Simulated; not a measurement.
# Y2CF2 (MXene monolayer): band gap by G0W0 on PBE

How far does one-shot GW move the PBE gap of Y2CF2 (MXene monolayer)?

Main program and level: unnamed code; PBE, then G0W0 on it, plane waves, PAW.

This is a report of a sequence of runs, with most program output left out.

### Step 1. Starting point

The cell holds 5 atoms: 1 C, 2 Y and 2 F. Cell: a = 3.560 Å, b = 3.560 Å, c = 36.200 Å, α = 90.0°, β = 90.0°, γ = 120.0°. It derives from C1F2Y2. Vacuum lies along c.

The start is a generated structure, not a measured one. The default PAW set here is soft_2. Its files were made with PBE. The Coulomb interaction is cut off across the vacuum.

### Step 2. Relaxing the structure

Gaps follow bond lengths, so the structure is brought to rest first.

This step: DFT, PBE-D3(BJ), plane waves, PAW.

Input file input.yaml:

```yaml
crystal:
  lattice:
    - [3.56, 0.0, 0.0]
    - [-1.78, 3.0830504375, 0.0]
    - [0.0, 0.0, 36.2]
  atoms:
    - { symbol: C, position: [0.0, 0.0, 0.5] }
    - { symbol: "Y", position: [0.3333333333, 0.6666666667, 0.5359116022] }
    - { symbol: "Y", position: [0.6666666667, 0.3333333333, 0.4640883978] }
    - { symbol: F, position: [0.6666666667, 0.3333333333, 0.5621546961] }
    - { symbol: F, position: [0.3333333333, 0.6666666667, 0.4378453039] }
  periodic: [true, true, false]
kpoints:
  mp_grid: { grid: [9, 9, 1] }
hamiltonian:
  xc: pbe
  dispersion: d3bj
scf:
  occupations: { method: fermi_dirac, width: 0.02 }
relax:
  f_tol: 0.01
  max_steps: 100
  cell: {}
```

On the command line:

```console
$ dft run input.yaml --threads 4 --pin off --max-ram 17510MiB --backend cpu --events-out ev --progress --plain --runs-dir out
```

Wall time 15 s (4 threads of Arm Neoverse V1, shared host); peak memory 0.7 GiB.

Relaxation path:

| step | energy less that of the first step (eV) | largest force component (eV/Å) | volume (Å³) |
| --- | --- | --- | --- |
| 1 | 0.0000 | 1.5595 | 397.32 |
| 2 | -0.3819 | 0.7061 | 400.45 |
| 3 | -0.4091 | 0.8834 | 398.58 |
| 4 | -0.4495 | 0.0640 | 395.20 |
| 5 | -0.4492 | 0.0215 | 396.77 |
| 6 | -0.4496 | 0.0074 | 396.11 |
| 7* | -0.4491 | 0.0074 | 396.11 |

Relaxation steps marked * repeat the geometry before them on a plane-wave basis chosen anew for their cell, so energy and pressure can jump there.

The run keeps the 12 symmetry operations that it works with, so distortions that break them were not tested.

| cell as run | before | after | change |
| --- | --- | --- | --- |
| a (Å) | 3.560 | 3.555 | -0.2 % |
| b (Å) | 3.560 | 3.555 | -0.2 % |

The atoms that moved most (Å, along periodic axes as changes of fractional coordinates times the final cell, across vacuum about the mean position):

| atom | dx | dy | dz | length |
| --- | --- | --- | --- | --- |
| F4 | 0.000 | 0.000 | 0.297 | 0.297 |
| F5 | 0.000 | 0.000 | -0.297 | 0.297 |
| Y3 | 0.000 | 0.000 | -0.071 | 0.071 |
| Y2 | 0.000 | 0.000 | 0.071 | 0.071 |

The relaxed structure:

```
C Y F
1.0
     3.55459    0.00000    0.00000
    -1.77730    3.07837    0.00000
     0.00000    0.00000   36.20000
C Y F
1 2 2
Direct
  0.00000 0.00000 0.50000
  0.33333 0.66667 0.53788
  0.66667 0.33333 0.46212
  0.66667 0.33333 0.57036
  0.33333 0.66667 0.42964
```

### Step 3. Bands along the symmetry lines

Levels along a band path, at the cheap level, show where the edges lie and whether the meshes to come will hold them.

This step: DFT, PBE, plane waves, PAW.

The cell differs from the one that the last finished run ended in (c 36.200 → 33.400 Å).

Input file input.yaml:

```yaml
crystal:
  lattice:
    - [3.5545917742, 0.0, 0.0]
    - [-1.7772958871, 3.0783667766, 0.0]
    - [0.0, 0.0, 33.4]
  atoms:
    - { symbol: C, position: [0.0, 0.0, 0.5] }
    - { symbol: "Y", position: [0.3333333333, 0.6666666667, 0.5410538645] }
    - { symbol: "Y", position: [0.6666666667, 0.3333333333, 0.4589461355] }
    - { symbol: F, position: [0.6666666667, 0.3333333333, 0.5762566794] }
    - { symbol: F, position: [0.3333333333, 0.6666666667, 0.4237433206] }
  periodic: [true, true, false]
kpoints:
  mp_grid: { grid: [6, 6, 1] }
  band_path:
    path:
      - [0, 0, 0]
      - [0.5, 0, 0]
      - [0.3333333333333, 0.3333333333333, 0]
      - [0, 0, 0]
    npoints: 10
hamiltonian:
  xc: pbe
scf:
  occupations: { method: fermi_dirac, width: 0.02 }
  n_extra_bands: 5
output:
  eigenvalues: true
  forces: true
  stress: true
  write_density: true
  write_potential: true
  elf: true
  volumetric_format: npy
```

Elapsed: 3.4 s, on 4 threads; peak memory 0.65 GiB.

This step gave:

- filled bands: 20
- gap: 1.111 eV
- valence top at: Γ
- conduction bottom at: M
- least direct gap: 1.277 eV
- cell height: 33.4 Å
- thickness between outer atoms: 5.094 Å
- ionisation potential (top face): 4.278 eV
- electron affinity (top face): 3.168 eV

The gap is indirect, with the least direct gap 0.17 eV higher.

Electronic bands along the path, in eV, zero at the top of the highest nominally filled band:

| point | band 17 | band 18 | band 19 | band 20 | band 21 | band 22 | band 23 | band 24 |
| --- | --- | --- | --- | --- | --- | --- | --- | --- |
| Γ | -5.60 | -1.50 | 0.00 | 0.00 | 2.83 | 3.00 | 3.17 | 3.17 |
| halfway | -5.56 | -1.15 | -0.92 | -0.13 | 1.88 | 3.42 | 3.86 | 3.99 |
| M | -5.53 | -1.59 | -0.63 | -0.17 | 1.11 | 4.33 | 4.89 | 5.08 |
| halfway | -5.52 | -1.50 | -0.73 | -0.62 | 1.99 | 4.23 | 4.50 | 4.82 |
| K | -5.53 | -1.24 | -1.24 | -0.62 | 3.01 | 3.99 | 3.99 | 4.66 |
| halfway | -5.57 | -1.14 | -0.89 | -0.45 | 2.64 | 2.65 | 3.94 | 4.10 |
| Γ | -5.60 | -1.50 | 0.00 | 0.00 | 2.83 | 3.00 | 3.17 | 3.17 |

Electrostatic potential energy in the ca plane at fractional y = 0.333, with atoms of Y and F within 0.2 Å of it. With pseudopotentials it is smooth inside the atoms' cores, unlike the true potential.

Ten even steps from '0' (-48 eV) to '9' (0 eV), each cell a mean:
```
99999999999999999999986445899988889999999999
99999999999999999999872000489999973379999999
99999999999999999999850000279999930039999999
99999999999999999999861000379999950059999999
99999999999999999999874112689998887799999999
99999999999999999999988767899988889999999999
99999999999999999999999889999877778999999999
99999999999999999999999999999876678999999999
99999999999999999999998888999987788999999999
```
Columns run along c (16.0 Å, from fractional 0.20 to 0.68 of the cell; values clipped at the 3rd and 97th percentile), rows up along a (3.6 Å). Atoms in or near the plane, at fractional coordinates: Y at (0.46, 0.67), F at (0.58, 0.67).

Valence density in the ca plane at fractional y = 0.333, with atoms of Y and F within 0.2 Å of it. It is the smooth field of the valence electrons, not physical close to the nuclei.

Values in units of 1e0 e/Å³, 5 rows by 16 columns, each cell a mean:
```
0.0 0.0 0.0 0.0 0.0 0.0 0.0 0.1 1.4 0.8 0.2 0.1 1.2 0.4 0.0 0.0
0.0 0.0 0.0 0.0 0.0 0.0 0.0 0.2 3.0 2.0 0.1 0.2 6.9 1.8 0.0 0.0
0.0 0.0 0.0 0.0 0.0 0.0 0.0 0.1 1.5 0.9 0.1 0.1 1.4 0.4 0.0 0.0
0.0 0.0 0.0 0.0 0.0 0.0 0.0 0.1 0.2 0.2 0.3 0.3 0.1 0.0 0.0 0.0
0.0 0.0 0.0 0.0 0.0 0.0 0.0 0.1 0.1 0.2 0.3 0.3 0.1 0.0 0.0 0.0
```
Columns run along c (16.0 Å, from fractional 0.20 to 0.68 of the cell), rows up along a (3.6 Å). Atoms in or near the plane, at fractional coordinates: Y at (0.46, 0.67), F at (0.58, 0.67).

### Step 4. One-shot GW

G0W0 replaces the xc potential by the self-energy, built once from these orbitals. Only a window of levels is corrected, while the sums run over the empty bands that the input names.

This step: G0W0 on PBE, plane waves, PAW.

input.yaml, the sections that differ from step 3:

```yaml
kpoints:
  mp_grid: { grid: [6, 6, 1] }
scf:
  occupations: { method: fixed }
  convergence: { dr2_threshold: 1.0e-10 }
gw:
  n_empty_bands: 293
  ecut_chi: 50.0
  qp_bands: [v2, c2]
  qp_kpoints: band_edges
  screening: { model: contour_deformation }
# crystal, hamiltonian: as in step 3
# output: removed
```

Run time: 73 s. Hardware: 4 threads; peak memory 1.9 GiB; 4.7 min of CPU time.

This step gave:

```
bands summed                                 : 313
plane waves in the screening matrix          : 279
q-points in the mesh                         : 36
G0W0 gap on the mesh                         : 1.961 eV
k of the valence top                         : 0, 0, 0
k of the conduction bottom                   : 0, -0.5, 0
starting gap on the mesh                     : 1.111 eV
Z at the valence top                         : 0.6921
Z at the conduction bottom                   : 0.7224
least direct G0W0 gap on the computed points : 2.144 eV
```

The gap on the mesh goes from 1.11 eV to 1.96 eV, a correction of +0.85 eV. Between the two edge states, bare exchange in place of the xc potential would open the gap by 6.43 eV, and correlation takes back 5.58 eV.

Limits: finite bands, cutoff and mesh; coarse mesh for a sheet; no spin-orbit coupling. v1 is the top filled band, c1 the lowest empty one. The levels before and after the correction (eV, zero at the valence-band top of each column):

|  | conduction bottom | valence top |
| --- | --- | --- |
| Kohn-Sham | 1.11 | 0.00 |
| G0W0 | 1.96 | 0.00 |

|  | level | occupation | energy (eV) |
| --- | --- | --- | --- |
| Kohn-Sham | Γ v2-v1 | 2 | 0.000 |
| Kohn-Sham | Γ c1 | 0 | 2.831 |
| Kohn-Sham | Γ c2 | 0 | 2.997 |
| Kohn-Sham | (0 -0.5 0) v2 | 2 | -0.628 |
| Kohn-Sham | (0 -0.5 0) v1 | 2 | -0.167 |
| Kohn-Sham | (0 -0.5 0) c1 | 0 | 1.111 |
| Kohn-Sham | (0 -0.5 0) c2 | 0 | 4.330 |
| G0W0 | Γ v2-v1 | 2 | 0.000 |
| G0W0 | Γ c1 | 0 | 3.413 |
| G0W0 | Γ c2 | 0 | 3.614 |
| G0W0 | (0 -0.5 0) v2 | 2 | -0.778 |
| G0W0 | (0 -0.5 0) v1 | 2 | -0.183 |
| G0W0 | (0 -0.5 0) c1 | 0 | 1.961 |
| G0W0 | (0 -0.5 0) c2 | 0 | 5.341 |

The parts of the quasiparticle energy at the two band edges (eV; QP = start + Σx + Σc − Vxc):

| run | edge | start | Σx | Σc | Vxc | Z | QP |
| --- | --- | --- | --- | --- | --- | --- | --- |
| G0W0 | valence top | -4.28 | -17.16 | 1.91 | -15.15 | 0.69 | -4.38 |
| G0W0 | conduction bottom | -3.17 | -8.84 | -3.67 | -13.26 | 0.72 | -2.42 |

### Step 5. What spin-orbit coupling does to the gap

Spin-orbit coupling can split or shift the edges; a non-collinear run measures by how much.

This step: DFT, PBE with spin-orbit coupling, plane waves, PAW.

input.yaml, the sections that differ from step 4:

```yaml
kpoints:
  mp_grid: { grid: [6, 6, 1] }
  band_path:
    path: [[0.0, 0.0, 0.0], [0.5, 0.0, 0.0], [0.3333333333, 0.3333333333, 0.0]]
    npoints: 1
scf:
  occupations: { method: fermi_dirac, width: 0.02 }
  n_extra_bands: 10
magnetization:
  noncollinear: true
  spin_orbit: true
output:
  eigenvalues: true
  forces: true
  stress: true
# crystal, hamiltonian: as in step 4
# gw: removed
```

Elapsed: 13 s, on 4 threads; peak memory 1.4 GiB; 51 s of CPU time.

Numbers from this step:

| Item | Value |
| --- | --- |
| gap | 1.108 eV |
| valence top at | Γ |
| conduction bottom at | M |
| least direct gap | 1.275 eV |
| cell height | 33.4 Å |
| thickness between outer atoms | 5.094 Å |
| ionisation potential (top face) | 4.274 eV |
| electron affinity (top face) | 3.166 eV |

The gap is that of PBE.

With spin-orbit coupling the PBE gap goes from 1.111 eV to 1.108 eV, a change of −0.003 eV, read at the same corners and edge points and on the mesh. Added to the G0W0 gap, 1.961 eV, it gives 1.958 eV.

### Step 6. What came out

```json
{"PBE gap": "1.11 eV, indirect", "G0W0 gap on the mesh": "1.96 eV, from k = Γ to k = (0.000, -0.500, 0.000)", "with the spin-orbit change": "1.96 eV", "GW settings": "6×6×1 mesh, 293 empty bands, screening to 50 eV", "known limits": "not at the basis limit; coarse mesh for a sheet"}
```

In words: G0W0 changes the gap by +0.85 eV, from 1.11 eV to 1.96 eV on the mesh: the valence edge shifts by −0.10 eV and the conduction edge by +0.75 eV on the run's own scale; in a sheet such absolute shifts are far from their band limit. Z is 0.69 and 0.72 at the edges. The GW step took 73 s, about 22 times the 3.4 s of the PBE step. Bands and cutoff are finite, so the gap is not at the basis limit. The miss can reach some tenths of an eV and take either sign; the mesh is an error of its own. The mesh in the plane is coarse for a sheet; gap and any exciton binding can still move on denser ones.

[Paths, hosts, dates, memory and timing lines, banners, echoed tables and standing remarks are left out of the program output.]

[Logs are printed without paths, hosts, clocks, repeated set-up lines and the standing remarks that a program may print on its own settings, such as how far it seeks lower states.]

[Runs of the session that timed out or met a known fault of the program may be left out.]

[Cells called generated may have been cut or substituted from an entry of the Crystallography Open Database or the Materials Project.]

[Hosts, paths, dates, database ids (printed as entryN), source tags and the programs' standing remarks are cut or masked in the printed files.]
